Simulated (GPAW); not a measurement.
# Calculated records

Some values are withheld and marked by numbers in brackets.

```xyz
5
Lattice="2.700 0.000 0.000 1.350 2.338 0.000 0.000 0.000 25.925" Properties=species:S:1:pos:R:3 subject="N/Ru(0001) in an electric field" method="GPAW, PAW setups; slab in vacuum (and 2 further levels or steps)" program="GPAW 26.7.0" settings_of_one_run="mode pw, cutoff 500 eV, PBE, k mesh (13, 13), fermi-dirac smearing, smearing width 0.1 eV, nbands 160, dipole on, probe 6.8 Å" cost="10 runs, 2.1 h in all on 1 thread of Arm Neoverse V1, shared host (the runs of this entry)" notes="The in-plane lattice was kept as typed, which isn’t the functional’s own and leaves some strain; spin-orbit coupling and temperature are left out." work_function_upper_and_lower_face="7.161 and 5.041 eV" dipole_along_the_normal="-0.0744 e Å" induced_dipole_per_field="[1]" out_of_plane_polarisability_per_area_alpha_eps_0_a="10.4 Å"
Ru    2.700    1.559    9.000
Ru    0.000    0.000   11.138
Ru    2.700    1.559   13.287
Ru    0.000    0.000   15.546
N     2.700    1.559   16.757
```

Q: Give the missing entries.

[1] induced dipole per field (N/Ru(0001)): 0.364 e Å per V/Å. The field induces 0.364 e Å per V/Å, a polarisable thickness α/(ε0 A) of 10.4 Å beside 7.76 Å between the outermost nuclei. A perfect conductor would give the distance between its two image planes; a dielectric of thickness t gives t(1 - 1/ε).

[Logs are printed without paths, hosts, clocks, repeated set-up lines and the standing remarks that a program may print on its own settings, such as how far it seeks lower states.]

[Hosts, paths, dates, database ids (printed as entryN), source tags and the programs' standing remarks are cut or masked in the printed files.]
